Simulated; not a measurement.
# 4-layer alpha-Ga2S3 ferroelectric layer (AB) in a perpendicular field

Aim: how the 4-layer alpha-Ga2S3 ferroelectric layer (AB) screens a field along its normal, and what the field does to its bands. A positive field points along +c.

Calculated with an electronic-structure code; plane-wave DFT, PBE-D3(BJ), built-in PAW.

Most raw output is cut from this account.

## Step 1: Starting point

The cell holds 20 atoms: 12 S and 8 Ga. Its edges and angles: a = 3.650 Å, b = 3.650 Å, c = 98.617 Å, α = 90.0°, β = 90.0°, γ = 120.0°. Regions: layer 1: alpha-Ga2S3 ferroelectric layer, 5 atoms (3 S and 2 Ga); layer 2: alpha-Ga2S3 ferroelectric layer, 5 atoms (3 S and 2 Ga); layer 3: alpha-Ga2S3 ferroelectric layer, 5 atoms (3 S and 2 Ga); layer 4: alpha-Ga2S3 ferroelectric layer, 5 atoms (3 S and 2 Ga). Vacuum lies along c.

## Step 2: Relaxation

The starting cell is a guess, so the in-plane lattice and the atoms are relaxed first, with the slab cut off from its images along the normal.

input.yaml

```yaml
crystal:
  lattice:
    - [3.65, 0.0, 0.0]
    - [-1.825, 3.1609927238, 0.0]
    - [0.0, 0.0, 98.6171419488]
  atoms:
    - { symbol: S, position: [0.0, 0.0, 0.3285432873] }
    - { symbol: Ga, position: [0.3333333333, 0.6666666667, 0.3399764378] }
    - { symbol: S, position: [0.3333333333, 0.6666666667, 0.3629947483] }
    - { symbol: Ga, position: [0.6666666667, 0.3333333333, 0.3787808565] }
    - { symbol: S, position: [0.0, 0.0, 0.3914561376] }
    - { symbol: S, position: [0.6666666667, 0.3333333333, 0.4218768124] }
    - { symbol: Ga, position: [0.0, 0.0, 0.4333099628] }
    - { symbol: S, position: [0.0, 0.0, 0.4563282733] }
    - { symbol: Ga, position: [0.3333333333, 0.6666666667, 0.4721143815] }
    - { symbol: S, position: [0.6666666667, 0.3333333333, 0.4847896626] }
    - { symbol: S, position: [0.0, 0.0, 0.5152103374] }
    - { symbol: Ga, position: [0.3333333333, 0.6666666667, 0.5266434878] }
    - { symbol: S, position: [0.3333333333, 0.6666666667, 0.5496617983] }
    - { symbol: Ga, position: [0.6666666667, 0.3333333333, 0.5654479065] }
    - { symbol: S, position: [0.0, 0.0, 0.5781231876] }
    - { symbol: S, position: [0.6666666667, 0.3333333333, 0.6085438624] }
    - { symbol: Ga, position: [0.0, 0.0, 0.6199770128] }
    - { symbol: S, position: [0.0, 0.0, 0.6429953234] }
    - { symbol: Ga, position: [0.3333333333, 0.6666666667, 0.6587814315] }
    - { symbol: S, position: [0.6666666667, 0.3333333333, 0.6714567127] }
  periodic: [true, true, false]
kpoints:
  mp_grid: { grid: [12, 12, 1] }
hamiltonian:
  xc: pbe
  dispersion: d3bj
scf:
  occupations: { method: fermi_dirac, width: 0.05 }
  convergence: { dr2_threshold: 1.0e-09 }
relax:
  f_tol: 0.004
  max_steps: 90
  cell: {}
output:
  write_potential: true
  write_density: true
  volumetric_format: npy
```

Started as:

```
$ dft run input.yaml --threads 4 --pin off --max-ram 16384MiB --backend cpu --events-out ev --progress --plain --runs-dir out
```

Wall time 19 min (4 threads of Arm Neoverse V2, shared host); peak memory 3.7 GiB.

The steps of the relaxation:

```
step  energy less that of the first step (eV)  largest force component (eV/Å)  volume (Å³)
   1                                   0.0000                          1.0010      1137.81
   2                                  -0.4469                          0.5558      1136.11
   3                                  -0.5810                          0.1358      1113.04
   4                                  -0.5948                          0.0537      1106.10
   5                                  -0.5990                          0.0408      1105.80
   6                                  -0.6007                          0.0310      1107.75
   7                                  -0.6008                          0.0154      1108.73
   8                                  -0.6008                          0.0051      1108.93
   9                                  -0.6008                          0.0007      1108.88
 10*                                  -0.5987                          0.0007      1108.88
```

Relaxation steps marked * repeat the geometry before them on a plane-wave basis chosen anew for their cell, so energy and pressure can jump there.

The run keeps the 6 symmetry operations that it works with, so distortions that break them were not tested.

```
cell as run  before  after  change
      a (Å)   3.650  3.603  -1.3 %
      b (Å)   3.650  3.603  -1.3 %
```

The atoms that moved most (Å, along periodic axes as changes of fractional coordinates times the final cell, across vacuum about the mean position):

```
atom     dx     dy      dz  length
 S20  0.000  0.000  -0.502   0.502
  S1  0.000  0.000   0.502   0.502
 Ga2  0.000  0.000   0.431   0.431
Ga19  0.000  0.000  -0.409   0.409
 S18  0.000  0.000  -0.380   0.380
  S3  0.000  0.000   0.368   0.368
 Ga4  0.000  0.000   0.332   0.332
Ga17  0.000  0.000  -0.323   0.323
```

This step gave:

- energy at zero smearing: -41106.4301 eV

The lattice constant a goes from 3.650 to 3.603 Å.

## Step 3: Atoms held, field 0, start network

A sawtooth potential applies the field, turning back in the middle of the vacuum. With the dipole correction the typed value is the field outside the slab. The induced dipole is small, so the SCF threshold is tight.

The cell differs from the one that the last finished run ended in (c 98.617 → 50.813 Å).

input.yaml

```yaml
crystal:
  lattice:
    - [3.6032957719, 0.0, 0.0]
    - [-1.801647886, 3.1205456758, 0.0]
    - [0.0, 0.0, 50.8130698444]
  atoms:
    - { symbol: S, position: [0.0, 0.0, 0.1771197849] }
    - { symbol: Ga, position: [0.3333333333, 0.6666666667, 0.1979224085] }
    - { symbol: S, position: [0.3333333333, 0.6666666667, 0.2413443268] }
    - { symbol: Ga, position: [0.6666666667, 0.3333333333, 0.2712778213] }
    - { symbol: S, position: [0.0, 0.0, 0.2940015198] }
    - { symbol: S, position: [0.6666666667, 0.3333333333, 0.3540302462] }
    - { symbol: Ga, position: [0.0, 0.0, 0.374535933] }
    - { symbol: S, position: [0.0, 0.0, 0.4180828417] }
    - { symbol: Ga, position: [0.3333333333, 0.6666666667, 0.447821185] }
    - { symbol: S, position: [0.6666666667, 0.3333333333, 0.4706057913] }
    - { symbol: S, position: [0.0, 0.0, 0.5293017862] }
    - { symbol: Ga, position: [0.3333333333, 0.6666666667, 0.5498093422] }
    - { symbol: S, position: [0.3333333333, 0.6666666667, 0.5933595614] }
    - { symbol: Ga, position: [0.6666666667, 0.3333333333, 0.6230867444] }
    - { symbol: S, position: [0.0, 0.0, 0.6458707916] }
    - { symbol: S, position: [0.6666666667, 0.3333333333, 0.7059776524] }
    - { symbol: Ga, position: [0.0, 0.0, 0.7264878501] }
    - { symbol: S, position: [0.0, 0.0, 0.7700501616] }
    - { symbol: Ga, position: [0.3333333333, 0.6666666667, 0.8001156353] }
    - { symbol: S, position: [0.6666666667, 0.3333333333, 0.8228802151] }
kpoints:
  mp_grid: { grid: [18, 18, 1] }
  band_path:
    path: [[0, 0, 0], [0.5, 0, 0], [0.33333333, 0.33333333, 0], [0, 0, 0]]
    npoints: 16
hamiltonian:
  xc: pbe
  dispersion: d3bj
scf:
  occupations: { method: fermi_dirac, width: 0.02585 }
  convergence: { dr2_threshold: 1.0e-10 }
efield:
  axis: 3
  dipole_correction: true
  ramp_position: 0.97
  ramp_width: 0.06
  amplitude: 0
output:
  dos: { projected: true, e_range: [-6, 5] }
  write_potential: true
  write_density: true
  volumetric_format: npy
  elf: true
```

Wall time 3.8 min (4 threads); peak memory 3.3 GiB; 15 min of CPU time.

This step gave:

- energy at zero smearing: -41106.4304 eV
- work function, upper face: 6.805 eV
- work function, lower face: 3.553 eV
- dipole along the normal: -0.2021 e·Å
- step between the vacuum levels: 3.253 eV

The electron's electrostatic potential energy less the Fermi level oscillates, so the rows of the table below give means over windows of 4.52 Å about each position, cut where the curve ends. Its maxima inside the range that stand out by 2 % of the span (Å: eV): 11.9: -3.32, 16.4: 0.244, 20.9: -2.71, 25.3: 0.573, 29.8: -2.08, 34.3: 1.49, 38.8: -1.45. Its minima: 9.6: -6.74, 13.8: -6.15, 18.6: -6.07, 22.7: -5.57, 27.5: -5.44, 31.6: -4.94, 36.4: -4.84, 40.7: -4.29.

Running mean over a fixed 2.7 Å (it still follows the layers) of the planar mean; the ramp of the sawtooth is left out. The electron's electrostatic potential energy less the Fermi level by z; means over each step:

z (Å), electron's electrostatic potential energy less the Fermi level (eV) and a bar from the least value:
```
     6.07       2.56 ###################
    10.59      -4.70 
    15.11      -3.22 ####
    19.63      -4.09 ##
    24.15      -2.69 #####
    28.67      -3.52 ###
    33.19      -1.87 #######
    37.71      -2.93 #####
    42.23       0.42 #############
    46.75       6.80 ##############################
```

The density of states has structure finer than the step of the table below, so its rows give means over 0.2 eV, whole bins alone (the curve runs from -6 to 1.99 eV). Peaks (eV: height): -5.50: 16.4, -4.10: 21.3, -3.49: 16.1, -3.35: 18.2, -2.77: 15.9, -2.36: 18.4, -1.09: 16.0.

Density of states against energy, zero at the Fermi level; means over each step:

energy (eV), density of states (states/eV a cell) and a bar:
```
     -5.8        5.4 #########
     -5.6        6.4 ###########
     -5.4       11.0 ####################
     -5.2        7.2 ############
     -5.0        6.6 ###########
     -4.8       12.9 ########################
     -4.6       10.4 ###################
     -4.4        9.4 #################
     -4.2       15.8 ##############################
     -4.0       14.1 ##########################
     -3.8       11.4 #####################
     -3.6       12.9 ########################
     -3.4       14.2 ###########################
     -3.2       11.5 #####################
     -3.0       11.0 ####################
     -2.8       12.7 ########################
     -2.6       11.9 ######################
     -2.4       13.0 ########################
     -2.2       13.8 ##########################
     -2.0       11.5 #####################
     -1.8        8.8 ################
     -1.6       10.8 ####################
     -1.4        8.6 ###############
     -1.2        5.8 ##########
     -1.0        8.5 ###############
     -0.8        8.7 ################
     -0.6        3.1 ####
     -0.4        5.9 ##########
     -0.2        3.1 ####
      0.0        1.4 #
      0.2        1.1 
      0.4        1.5 #
      0.6        2.5 ###
      0.8        5.1 ########
      1.0        4.3 #######
      1.2        4.1 ######
      1.4        7.4 #############
      1.6        7.1 ############
      1.8        6.0 ##########
```

Projected DOS per atom over height of the atomic layer and energy from the Fermi level. Layers: S Ga S Ga S S Ga S Ga S S Ga S Ga S S Ga S Ga S from below.

Values in states/eV, 12 rows by 16 columns, each cell a mean:
```
0.42 0.55 0.37 0.27 0.58 0.58 0.45 0.39 0.27 0.28 0.28 0.26 0.03 0.03 0.03 0.03
0.64 0.65 0.46 0.39 0.27 0.28 0.28 0.25 0.02 0.02 0.02 0.02 0.00 0.00 0.00 0.00
0.28 0.29 0.26 0.24 0.01 0.02 0.01 0.01 0.00 0.00 0.00 0.00 0.00 0.01 0.01 0.01
0.01 0.01 0.01 0.01 0.00 0.00 0.00 0.00 0.00 0.04 0.04 0.08 0.10 0.66 0.69 1.28
0.00 0.00 0.00 0.00 0.01 0.07 0.07 0.12 0.13 0.67 0.70 1.42 0.30 0.43 0.48 1.45
0.01 0.11 0.11 0.18 0.14 0.66 0.69 1.46 0.30 0.39 0.45 1.18 0.43 0.39 0.48 0.73
0.12 0.64 0.67 1.44 0.29 0.40 0.46 1.13 0.49 0.42 0.52 0.76 1.24 0.47 0.59 0.70
0.20 0.38 0.46 1.16 0.54 0.43 0.53 0.73 1.22 0.47 0.57 0.68 1.08 0.38 0.31 0.37
0.62 0.45 0.59 0.77 1.30 0.46 0.55 0.69 1.08 0.39 0.32 0.38 0.99 0.59 0.53 0.47
1.37 0.44 0.51 0.63 1.03 0.40 0.33 0.39 1.00 0.59 0.53 0.51 0.65 0.51 0.50 0.35
1.06 0.40 0.32 0.37 0.99 0.61 0.55 0.52 0.59 0.47 0.47 0.35 0.16 0.09 0.12 0.12
1.08 0.70 0.63 0.55 0.56 0.42 0.42 0.32 0.14 0.09 0.12 0.13 0.10 0.13 0.29 0.28
```
Columns: height of the atomic layer (Å) from 9 to 41.8 (not evenly spaced); rows upwards: energy from the Fermi level (eV) from -5.96 to 1.96.

The electronic bands at the labelled points (eV, zero at the Fermi level):

```
  point  band 85  band 86  band 87  band 88  band 89  band 90  band 91  band 92
      Γ    -0.31    -0.31    -0.20    -0.20    -0.03     0.70     1.31     1.43
halfway    -1.18    -0.86    -0.67    -0.07     0.70     1.30     1.39     1.92
      M    -1.51    -0.88    -0.83    -0.28    -0.03     0.40     0.64     1.07
halfway    -1.67    -1.33    -1.09    -0.46     0.63     1.13     1.30     1.82
      K    -1.91    -1.71    -1.06    -0.41     0.72     1.28     1.50     2.04
halfway    -1.23    -1.06    -0.79    -0.57     1.14     1.73     1.80     2.38
      Γ    -0.31    -0.31    -0.20    -0.20    -0.03     0.70     1.31     1.43
```

ELF in the ca plane at fractional y = 0.000, with atoms of S and Ga within 0.2 Å of it. It is the smooth field of the valence electrons, not physical close to the nuclei.

Ten even steps from '0' (0.00) to '9' (0.93), each cell a mean:
```
00000000000000147999526862000000026862699610
00000000000000125799888852001221115888898300
00000000000000002457777532124665213577764002
00000000000000000011233222246887422233210015
00000000000000000000122222247898522221100015
00000000000000000134555322236787422355531004
00000000000000013678888742113443114788886201
00000000000000136899768862000110015886899500
00000000000000247999405862000000026840499710
```
Columns run along c (16.0 Å, from fractional 0.03 to 0.34 of the cell), rows up along a (3.6 Å). Atoms in or near the plane, at fractional coordinates: S at (0.18, 0.00), S at (0.29, 0.00).

Valence density in the ca plane at fractional y = 0.000, with atoms of S and Ga within 0.2 Å of it. It is the smooth field of the valence electrons, not physical close to the nuclei.

Ten even steps from '0' (0.0 e/Å³) to '9' (1.1 e/Å³), each cell a mean:
```
00000000000000000149869621000000013796983100
00000000000000000025897420000000012589852000
00000000000000000001343211001122112233310000
00000000000000000000112211112333222211100000
00000000000000000000011221112343322211000001
00000000000000000001122211011232212222100000
00000000000000000013565321000111112356531000
00000000000000000037999520000000012699972000
00000000000000000149729721000000013782794100
```
Columns run along c (16.0 Å, from fractional 0.03 to 0.34 of the cell), rows up along a (3.6 Å). Atoms in or near the plane, at fractional coordinates: S at (0.18, 0.00), S at (0.29, 0.00).

Electrostatic potential energy in the ca plane at fractional y = 0.000, with atoms of S and Ga within 0.2 Å of it. With pseudopotentials it is smooth inside the atoms' cores, unlike the true potential.

Values in eV, 5 rows by 16 columns, each cell a mean:
```
  9   9   8   8   8   8   4 -25 -11   6   7   7   2 -26  -8   8
  9   9   8   8   8   8   7   1   0   4   5   4   2   1   6   8
  9   9   8   8   8   8   8   5  -1   2   4   2  -1   4   8   7
  9   9   8   8   8   8   7  -4  -1   5   6   5   3  -4   4   8
  9   9   8   8   8   8   3 -28 -15   6   8   7   1 -29 -11   8
```
Columns run along c (16.0 Å, from fractional 0.03 to 0.34 of the cell; values clipped at the 3rd and 97th percentile), rows up along a (3.6 Å). Atoms in or near the plane, at fractional coordinates: S at (0.18, 0.00), S at (0.29, 0.00).

The work function of the upper face is 6.81 eV.

## Step 4: Single point, field 0.1 V/Å

Edit input.yaml of step 3 so:

```diff
@@ -42,5 +42,4 @@
   ramp_width: 0.06
-  amplitude: 0
+  amplitude: 0.1
 output:
-  dos: { projected: true, e_range: [-6, 5] }
   write_potential: true
@@ -48,2 +47 @@
   volumetric_format: npy
-  elf: true
```

Elapsed: 4.6 min, on 4 threads; peak memory 3.2 GiB.

The dipole is 0.0122 e·Å, 0.214 e·Å from its value without field.

## Step 5: Atoms held, field -0.1 V/Å

Edit input.yaml of step 4 so:

```diff
@@ -42,3 +42,3 @@
   ramp_width: 0.06
-  amplitude: 0.1
+  amplitude: -0.1
 output:
```

Run time: 4.6 min. Hardware: 4 threads; peak memory 3.2 GiB.

The dipole is -0.416 e·Å, -0.214 e·Å from its value without field.

## Step 6: Single point, field 0.2 V/Å

Edit input.yaml of step 5 so:

```diff
@@ -42,3 +42,3 @@
   ramp_width: 0.06
-  amplitude: -0.1
+  amplitude: 0.2
 output:
```

The job ended after 5.1 min (4 threads; peak memory 3.2 GiB; 20 min of CPU time).

The dipole is 0.227 e·Å, 0.429 e·Å from its value without field.

## Step 7: Atoms held, field 0.3 V/Å

Edit input.yaml of step 6 so:

```diff
@@ -42,3 +42,3 @@
   ramp_width: 0.06
-  amplitude: 0.2
+  amplitude: 0.3
 output:
```

Elapsed: 5 min, on 4 threads; peak memory 3.2 GiB.

The dipole is 0.441 e·Å, 0.643 e·Å from its value without field.

## Step 8: Response, atoms held

This step: plane-wave DFT, PBE-D3(BJ), built-in PAW; response to a field along the normal, atoms held.

The dipoles give the slope, and the difference of two potentials shows where the field is screened.

This step gave:

| Quantity | Value |
| --- | --- |
| equivalent conductor thickness p/(ε₀AE) | 34.48 Å |
| distance between the outer atoms | 32.81 Å |

The dipole of the cell by applied field:

```
applied field (V/Å)  dipole of the cell (e·Å)
             -0.100                    -0.416
              0.000                    -0.202
              0.100                    0.0122
              0.200                     0.227
              0.300                     0.441
```

Local field over the applied field, running mean. From the potentials at -0.1 and 0.1 V/Å; running mean over 2.8 Å. Table of local field over applied field by z:

z (Å), local field over applied field and a bar from the least value:
```
        6      0.966 ##############################
        8      0.509 ################
       10      0.080 ###
       12      0.040 ##
       14      0.017 #
       16      0.008 #
       18      0.004 #
       20      0.001 #
       22      0.001 #
       24      0.001 #
       26      0.002 #
       28      0.001 #
       30      0.001 #
       32      0.001 #
       34      0.002 #
       36     -0.001 
       38     -0.017 
       40      0.030 #
       42      0.255 ########
       44      0.864 ###########################
```

The induced electron density oscillates, so the rows of the table below give means over windows of 3.11 Å about each position, cut where the curve ends. Its maxima inside the range that stand out by 2 % of the span (Å: e/Å³ per V/Å): 7.9: 0.00335, 11.0: 7.1e-4, 12.1: 4.2e-4, 14.1: 2.5e-4, 15.1: 1.3e-4, 37.7: 1.9e-4, 40.8: 9.3e-4. Its minima: 10.2: -0.00118, 11.7: 1.6e-4, 12.8: -5.6e-4, 14.5: -8.2e-5, 15.8: -1.1e-4, 39.4: -7.7e-4, 42.8: -0.00333.

Electrons, planar mean, per unit field. Induced electron density against z; means over each step:

z (Å), induced electron density (e/Å³ per V/Å) and a bar from the least value:
```
     5.65    0.00024 ###################
     8.76    0.00137 ##############################
    11.87    0.00010 ##################
    14.98    0.00004 #################
    18.09    0.00002 #################
    21.20    0.00000 #################
    24.31    0.00000 #################
    27.42    0.00000 #################
    30.53    0.00000 #################
    33.64    0.00000 #################
    36.75    0.00007 #################
    39.86   -0.00005 ################
    42.97   -0.00176
```

By hand: between -0.1 and 0.1 V/Å the dipole changes by 0.4285 e·Å, a slope of 2.143 e·Å²/V. A perfect conductor of thickness t has p = ε₀AEt, so t = 180.95 × 2.143 / 11.244 = 34.48 Å (e/ε₀ = 180.95 V·Å, A in Å²).

The induced dipole is that of a conductor 34.48 Å thick.

## Step 9: Results

```
gap without field                          : none
work function, upper face                  : 6.81 eV
step between the vacuum levels             : 3.25 eV
equivalent conductor thickness, atoms held : 34.5 Å
```

What this shows: The induced dipole equals that of a perfect conductor 34.48 Å thick, while the outer atoms lie 32.81 Å apart. The two faces differ: the vacuum level above lies 3.25 eV higher than the one below. There is no gap over 0.03 eV, with or without the field. Spin-orbit coupling is left out.

[Logs are printed without paths, hosts, clocks, repeated set-up lines and the standing remarks that a program may print on its own settings, such as how far it seeks lower states.]

[Hosts, paths, dates, database ids (printed as entryN), source tags and the programs' standing remarks are cut or masked in the printed files.]

[Maps of the electrostatic potential energy from the program leave out the sawtooth potential of an applied field or a dipole correction, so their vacuum need not be flat; planar profiles and work functions include it.]

[The density of states shown here was stored with 400 of the rows of the run's finer table, so its peaks can read low, often by over a quarter, or be missed, and its means over a window can be off by a tenth or more.]
